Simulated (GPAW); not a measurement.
Entries from a set of simulations; values are calculated unless marked as measured.

```cif
data_cdse
_symmetry_space_group_name_H-M 'P 1'
_symmetry_Int_Tables_number 1
_cell_length_a 4.3011
_cell_length_b 4.3011
_cell_length_c 11.4000
_cell_angle_alpha 90.000
_cell_angle_beta 90.000
_cell_angle_gamma 120.000
_cell_volume 182.64
loop_
_atom_site_label
_atom_site_type_symbol
_atom_site_fract_x
_atom_site_fract_y
_atom_site_fract_z
_atom_site_occupancy
Cd1 Cd 0.33333 0.66667 0.48553 1
Se2 Se 0.66667 0.33333 0.51448 1
_calc_subject 'A GW chain in GPAW: CdSe (honeycomb monolayer)'
_calc_method 'DFT, LDA, plane waves, PAW (and 1 further level or step)'
_calc_program 'GPAW 26.7.0'
_calc_settings_of_one_run 'cutoff 550 eV, GPAW PAW setups 1.2.1 data release, 6×6×1 k-mesh'
_calc_cost '4 runs, 3.3 min in all on 4 MPI ranks of Arm Neoverse V1, shared host (the runs of this entry)'
_calc_notes 'Values taken over the cell’s volume include its vacuum. The start is a generated structure, not a measured one. Limits: no spin-orbit coupling. Bands and cutoff are finite, so the gap is not at the basis limit. The miss can reach some tenths of an eV and take either sign; the mesh is an error of its own.'
_calc_lda_gap '1.19 eV, direct'
_calc_g0w0_gap_on_the_mesh '2.84 eV'
_calc_gw_settings '6×6×1 mesh, 137 bands, screening to 48 eV, full frequency, Hilbert transform'
_calc_known_limits 'not at the basis limit; no spin-orbit coupling'
```

[Paths, hosts, dates, memory and timing lines, banners, echoed tables and standing remarks are left out of the program output.]

[Logs are printed without paths, hosts, clocks, repeated set-up lines and the standing remarks that a program may print on its own settings, such as how far it seeks lower states.]

[Runs of the session that timed out or met a known fault of the program may be left out.]

[Hosts, paths, dates, database ids (printed as entryN), source tags and the programs' standing remarks are cut or masked in the printed files.]
